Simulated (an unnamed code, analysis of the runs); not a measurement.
# linear Hf chain: one bond drawn out, part 4 of 5

Wanted: the passage from contact to tunnelling in a linear Hf chain.

unnamed code; DFT LDA, plane waves, PAW; relaxation of a chain's period (the session's first sound run).

So far, conductance of the junction (G₀): step 4 (the open system, stretch of the bond -0.2 Å) 4.47; step 5 (stretch of the bond 0.3 Å) 4.24; step 7 (stretch of the bond 0.7 Å) 2.87; step 8 (stretch of the bond 1.2 Å) 1.65; step 9 (stretch of the bond 1.8 Å) 0.963.

### Step 10. Landauer integrals

This step: Landauer integrals over the computed T(E), interpolated linearly between its energies (analysis of the runs above).

Numbers from this step:

```
conductance at 300 K, interpolated from T(E) : 0.9630 G₀
thermopower at 300 K                         : -7.570 μV/K
Lorenz number over L0                        : 1.001
```

T(E) held rigid; rough near sharp steps of T(E). The conductance at 300 K by shift of the leads' level:

```
shift of the leads' level (eV)  conductance at 300 K (G₀)
                         -1.65                      0.527
                         -1.55                      0.511
                         -1.45                      0.496
                         -1.40                      0.489
                         -1.30                      0.479
                         -1.20                      0.481
                         -1.10                      0.488
                         -1.05                      0.492
                         -0.95                      0.504
                         -0.85                      0.524
                         -0.75                      0.551
                         -0.65                      0.588
                         -0.60                      0.609
                         -0.50                      0.659
                         -0.40                      0.714
                         -0.30                      0.772
                         -0.20                      0.828
                         -0.15                      0.855
                         -0.05                      0.914
                          0.05                       1.01
                          0.15                       1.10
                          0.20                       1.13
                          0.30                       1.14
                          0.40                       1.15
                          0.50                       1.15
                          0.60                       1.12
                          0.65                       1.10
                          0.75                       1.07
                          0.85                       1.04
                          0.95                       1.02
                          1.05                      0.991
                          1.10                      0.974
                          1.20                      0.936
                          1.30                      0.906
                          1.40                      0.884
                          1.45                      0.872
                          1.55                      0.839
                          1.65                      0.790
```

T(E) held rigid; rough near sharp steps of T(E). Table of thermopower at 300 K by shift of the leads' level:

```
shift of the leads' level (eV)  thermopower at 300 K (μV/K)
                         -1.65                         2.20
                         -1.55                         2.29
                         -1.45                         2.07
                         -1.40                         1.85
                         -1.30                        0.804
                         -1.20                        -1.10
                         -1.10                        -1.08
                         -1.05                        -1.36
                         -0.95                        -2.24
                         -0.85                        -3.25
                         -0.75                        -4.25
                         -0.65                        -5.11
                         -0.60                        -5.46
                         -0.50                        -5.89
                         -0.40                        -5.89
                         -0.30                        -5.46
                         -0.20                        -4.76
                         -0.15                        -4.52
                         -0.05                        -6.59
                          0.05                        -7.07
                          0.15                        -4.19
                          0.20                        -2.31
                          0.30                       -0.821
                          0.40                       -0.268
                          0.50                         1.16
                          0.60                         2.28
                          0.65                         2.35
                          0.75                         1.94
                          0.85                         1.68
                          0.95                         1.89
                          1.05                         2.37
                          1.10                         2.64
                          1.20                         2.95
                          1.30                         1.83
                          1.40                         1.96
                          1.45                         2.30
                          1.55                         3.43
                          1.65                         5.83
```

The two levels move by half the bias each and T(E) is held rigid. The current from the zero-bias T(E) by bias:

| bias (V) | current from the zero-bias T(E) (μA) |
| --- | --- |
| 0.000 | 0 |
| 0.100 | 7.46 |
| 0.200 | 15.0 |
| 0.300 | 22.5 |
| 0.400 | 30.1 |
| 0.500 | 37.6 |
| 0.600 | 45.1 |
| 0.700 | 52.5 |
| 0.800 | 59.8 |
| 0.900 | 67.0 |
| 1.000 | 74.0 |
| 1.100 | 81.0 |
| 1.200 | 87.7 |
| 1.300 | 94.4 |
| 1.400 | 101 |
| 1.500 | 107 |
| 1.600 | 113 |
| 1.700 | 120 |
| 1.800 | 126 |
| 1.900 | 131 |
| 2.000 | 137 |

The thermopower is -7.57 μV/K. The Lorenz ratio is 1.00, where the Wiedemann-Franz law gives 1. Moving the level by up to 0.1 eV either way gives -7.6 to -4.9 μV/K.

### Step 11. The open system, stretch of the bond 2.5 Å

This step: DFT LDA, plane waves, PAW; transmission of a junction in a chain (unnamed code).

The bond is now opened by 2.5 Å, the other bonds kept.

The cell differs from the one that the last finished run ended in (c 32.016 → 32.716 Å).

Input file input.yaml:

```yaml
crystal:
  lattice:
    - [7.5, 0.0, 0.0]
    - [0.0, 7.5, 0.0]
    - [0.0, 0.0, 32.7164929275]
  atoms:
    - { symbol: Hf, position: [0.5, 0.5, 0.0] }
    - { symbol: Hf, position: [0.5, 0.5, 0.076965495] }
    - { symbol: Hf, position: [0.5, 0.5, 0.15393099] }
    - { symbol: Hf, position: [0.5, 0.5, 0.230896485] }
    - { symbol: Hf, position: [0.5, 0.5, 0.307861981] }
    - { symbol: Hf, position: [0.5, 0.5, 0.384827476] }
    - { symbol: Hf, position: [0.5, 0.5, 0.538207029] }
    - { symbol: Hf, position: [0.5, 0.5, 0.615172524] }
    - { symbol: Hf, position: [0.5, 0.5, 0.692138019] }
    - { symbol: Hf, position: [0.5, 0.5, 0.769103515] }
    - { symbol: Hf, position: [0.5, 0.5, 0.84606901] }
    - { symbol: Hf, position: [0.5, 0.5, 0.923034505] }
kpoints:
  mp_grid: { grid: [1, 1, 4] }
scf:
  occupations: { method: fermi_dirac, width: 0.05 }
hamiltonian:
  xc: lda
output:
  transmission:
    e_range: [-2, 2]
    de: 0.035
    kmesh: [1, 1]
    reduced_basis: true
    leads: [[11, 0]]
  dos: { projected: true, e_range: [-4, 3] }
  write_potential: true
  write_density: true
  volumetric_format: npy
```

Command:

```
dft run input.yaml --threads 4 --pin off --max-ram 8192MiB --backend cpu --events-out ev --progress --plain --runs-dir out
```

Numbers of over 12 decimals in the logs are rounded to 6 here.

Output:

```text
[...]
Crystal: 12 atoms, lattice volume = 1840.303 Å³
Basis set: ecut = 420 eV, 35973 PW (Γ)
Bands: 188, of which v1, the nominal top of the filled ones, is band 156 counted from 1 (155 counted from 0)
Symmetry: 16 space group operations
[...]
k-points: 3 of 4
[...]
points     : 1, standing for a mesh of 1 x 1
[...]
filled         : 11.1 meV under the level at which it is neutral
    channels       : 5.000000e0 a spin
[...]
junction   : crystal 0 to crystal 0, -0.56 to 29.64 Å
    transmission   : 4.882569e-1 a spin
[...]
conductance    : 6.7595e13 S/m² at 300 K (6.7712e13 on every other energy)
[...]
resistance     : 1.3280e-2 Ω µm² beyond half of each lead's own
[key lines of the parts left out:]
SCF converged after 15 iterations
Free energy (F): -185665.897191 eV
Fermi energy:    -0.077416 eV
```

Run time: 60 s. Hardware: 4 threads of Intel Xeon Platinum 8375C at 2.90GHz (Ice Lake), shared host; peak memory 4.3 GiB.

The conductance is 0.491 G₀, with 5 channels a spin open in the lead. The conductance is 0.51 times that of the last run that gave one. The lead's Hamiltonian steps by 16.2 meV, which the program lets pass, though it counts in the error estimate.

### Step 12. The open system, stretch of the bond 3.3 Å

The bond is now opened by 3.3 Å, the other bonds kept.

The cell differs from the one that the last finished run ended in (c 32.716 → 33.516 Å).

input.yaml, the sections that differ from step 11:

```yaml
crystal:
  lattice:
    - [7.5, 0.0, 0.0]
    - [0.0, 7.5, 0.0]
    - [0.0, 0.0, 33.5164929275]
  atoms:
    - { symbol: Hf, position: [0.5, 0.5, 0.0] }
    - { symbol: Hf, position: [0.5, 0.5, 0.075128418] }
    - { symbol: Hf, position: [0.5, 0.5, 0.150256835] }
    - { symbol: Hf, position: [0.5, 0.5, 0.225385253] }
    - { symbol: Hf, position: [0.5, 0.5, 0.30051367] }
    - { symbol: Hf, position: [0.5, 0.5, 0.375642088] }
    - { symbol: Hf, position: [0.5, 0.5, 0.549229494] }
    - { symbol: Hf, position: [0.5, 0.5, 0.624357912] }
    - { symbol: Hf, position: [0.5, 0.5, 0.69948633] }
    - { symbol: Hf, position: [0.5, 0.5, 0.774614747] }
    - { symbol: Hf, position: [0.5, 0.5, 0.849743165] }
    - { symbol: Hf, position: [0.5, 0.5, 0.924871582] }
# kpoints, scf, hamiltonian, output: as in step 11
```

Output:

```text
[...]
Crystal: 12 atoms, lattice volume = 1885.303 Å³
Basis set: ecut = 420 eV, 36865 PW (Γ)
Bands: 188, of which v1, the nominal top of the filled ones, is band 156 counted from 1 (155 counted from 0)
Symmetry: 16 space group operations
[...]
k-points: 3 of 4
[...]
points     : 1, standing for a mesh of 1 x 1
[...]
filled         : 11.3 meV under the level at which it is neutral
    channels       : 5.000000e0 a spin
[...]
junction   : crystal 0 to crystal 0, -0.56 to 30.44 Å
    transmission   : 1.686949e-1 a spin
[...]
conductance    : 2.3477e13 S/m² at 300 K (2.3501e13 on every other energy)
[...]
resistance     : 4.1082e-2 Ω µm² beyond half of each lead's own
[key lines of the parts left out:]
SCF converged after 15 iterations
Free energy (F): -185665.761312 eV
Fermi energy:    -0.155124 eV
```

Elapsed: 62 s, on 4 threads; peak memory 4.4 GiB.

Table of transmission, one spin by energy, zero at the Fermi level:

```csv
energy (eV),"transmission, one spin"
-2.000,0.0380
-1.790,0.0422
-1.615,0.0424
-1.405,0.0416
-1.195,0.0425
-0.985,0.0458
-0.810,0.0513
-0.600,0.0638
-0.390,0.0865
-0.215,0.117
-0.005,0.169
0.205,0.232
0.415,0.288
0.590,0.319
0.800,0.340
1.010,0.349
1.185,0.351
1.395,0.347
1.605,0.322
1.815,0.232
```

The conductance is 0.170 G₀, with 5 channels a spin open in the lead. The conductance is 0.35 times that of the last run that gave one. The lead's Hamiltonian steps by 13.9 meV, which the program lets pass, though it counts in the error estimate.

### Step 13. Transmission, stretch of the bond 4.2 Å

The bond is now opened by 4.2 Å, the other bonds kept.

The cell differs from the one that the last finished run ended in (c 33.516 → 34.416 Å).

input.yaml, the sections that differ from step 12:

```yaml
crystal:
  lattice:
    - [7.5, 0.0, 0.0]
    - [0.0, 7.5, 0.0]
    - [0.0, 0.0, 34.4164929275]
  atoms:
    - { symbol: Hf, position: [0.5, 0.5, 0.0] }
    - { symbol: Hf, position: [0.5, 0.5, 0.07316379] }
    - { symbol: Hf, position: [0.5, 0.5, 0.146327581] }
    - { symbol: Hf, position: [0.5, 0.5, 0.219491371] }
    - { symbol: Hf, position: [0.5, 0.5, 0.292655162] }
    - { symbol: Hf, position: [0.5, 0.5, 0.365818952] }
    - { symbol: Hf, position: [0.5, 0.5, 0.561017257] }
    - { symbol: Hf, position: [0.5, 0.5, 0.634181048] }
    - { symbol: Hf, position: [0.5, 0.5, 0.707344838] }
    - { symbol: Hf, position: [0.5, 0.5, 0.780508629] }
    - { symbol: Hf, position: [0.5, 0.5, 0.853672419] }
    - { symbol: Hf, position: [0.5, 0.5, 0.92683621] }
# kpoints, scf, hamiltonian, output: as in step 12
```

Output:

```text
[...]
Crystal: 12 atoms, lattice volume = 1935.928 Å³
Basis set: ecut = 420 eV, 37843 PW (Γ)
Bands: 188, of which v1, the nominal top of the filled ones, is band 156 counted from 1 (155 counted from 0)
Symmetry: 16 space group operations
[...]
k-points: 3 of 4
[...]
points     : 1, standing for a mesh of 1 x 1
[...]
filled         : 11.4 meV under the level at which it is neutral
    channels       : 5.000000e0 a spin
[...]
junction   : crystal 0 to crystal 0, -0.56 to 31.34 Å
    transmission   : 3.903315e-2 a spin
[...]
conductance    : 5.4535e12 S/m² at 300 K (5.4556e12 on every other energy)
[...]
resistance     : 1.8186e-1 Ω µm² beyond half of each lead's own
[key lines of the parts left out:]
SCF converged after 15 iterations
Free energy (F): -185665.709174 eV
Fermi energy:    -0.235238 eV
```

It took 64 s on 4 threads; peak memory 4.5 GiB; 3.9 min of CPU time.

Table of transmission, one spin by energy, zero at the Fermi level:

| energy (eV) | transmission, one spin |
| --- | --- |
| -2.000 | 0.00539 |
| -1.790 | 0.00628 |
| -1.615 | 0.00658 |
| -1.405 | 0.00676 |
| -1.195 | 0.00724 |
| -0.985 | 0.00816 |
| -0.810 | 0.00951 |
| -0.600 | 0.0124 |
| -0.390 | 0.0176 |
| -0.215 | 0.0250 |
| -0.005 | 0.0390 |
| 0.205 | 0.0585 |
| 0.415 | 0.0800 |
| 0.590 | 0.0958 |
| 0.800 | 0.111 |
| 1.010 | 0.125 |
| 1.185 | 0.135 |
| 1.395 | 0.145 |
| 1.500 | 0.148 |
| 1.605 | 0.145 |
| 1.815 | 0.102 |

The conductance is 0.0396 G₀, with 5 channels a spin open in the lead. The conductance is 0.23 times that of the last run that gave one. The lead's Hamiltonian steps by 12.9 meV, which the program lets pass, though it counts in the error estimate. The largest term of the program's error estimate is 5 %.

### Step 14. Comparing the runs

Times are for 4 threads of Intel Xeon Platinum 8375C at 2.90GHz (Ice Lake), shared host. The runs compared:

```
no.  stretch of the bond (Å)  conductance at 300 K (G₀)  time  memory (GiB)
  1                     -0.2                      4.472  47 s           4.0
  2                      0.3                      4.240  53 s           4.1
  3                      0.7                      2.866  50 s           4.1
  4                      1.2                      1.645  56 s           4.1
  5                      1.8                     0.9629  61 s           4.2
  6                      2.5                     0.4907  60 s           4.3
  7                      3.3                     0.1704  62 s           4.4
  8                      4.2                    0.03959  64 s           4.5
```

The runs together. Transmission against energy, zero at the Fermi level:

```
energy (eV)   -0.2    0.3    1.2    1.8     3.3      4.2
     -2.000  0.999  1.000  0.895  0.545  0.0380  0.00539
     -1.790  1.000  1.000  0.885  0.546  0.0422  0.00628
     -1.615  0.999  1.000  0.860  0.522  0.0424  0.00658
     -1.405   2.32   1.82  0.848  0.489  0.0416  0.00676
     -1.195   3.04   2.52  0.887  0.483  0.0425  0.00724
     -0.985   3.55   3.10  0.961  0.499  0.0458  0.00816
     -0.810   3.67   3.30   1.04  0.532  0.0513  0.00951
     -0.600   3.75   3.45   1.18  0.608  0.0638   0.0124
     -0.390   3.79   3.54   1.33  0.720  0.0865   0.0176
     -0.215   3.81   3.58   1.43  0.821   0.117   0.0250
     -0.005   4.64   4.42   1.68  0.965   0.169   0.0390
      0.205   5.66   5.39   2.07   1.13   0.232   0.0585
      0.415   5.67   5.38   2.01   1.16   0.288   0.0800
      0.450   5.68   5.38   2.00   1.16   0.295   0.0834
      0.590   5.71   5.40   1.92   1.12   0.319   0.0958
      0.625   5.72   5.40   1.87   1.11   0.323   0.0987
      0.730   5.73   5.39   1.73   1.07   0.334    0.107
      0.800   5.72   5.35   1.65   1.06   0.340    0.111
      1.010   5.64   5.11   1.46   1.00   0.349    0.125
      1.185   5.51   4.92   1.27  0.942   0.351    0.135
      1.395   3.55   3.04   1.13  0.886   0.347    0.145
      1.605   3.43   2.88   1.07  0.818   0.322    0.145
      1.815   2.66   2.21  0.920  0.654   0.232    0.102
```

### Step 15. The trend

This step: exponential fit of the tunnelling conductance (analysis of the runs above).

A straight line through the logarithm tests for exponential decay.

(Continued in part 5 of 5.)

[Logs are printed without paths, hosts, clocks, repeated set-up lines and the standing remarks that a program may print on its own settings, such as how far it seeks lower states.]

[Hosts, paths, dates, database ids (printed as entryN), source tags and the programs' standing remarks are cut or masked in the printed files.]
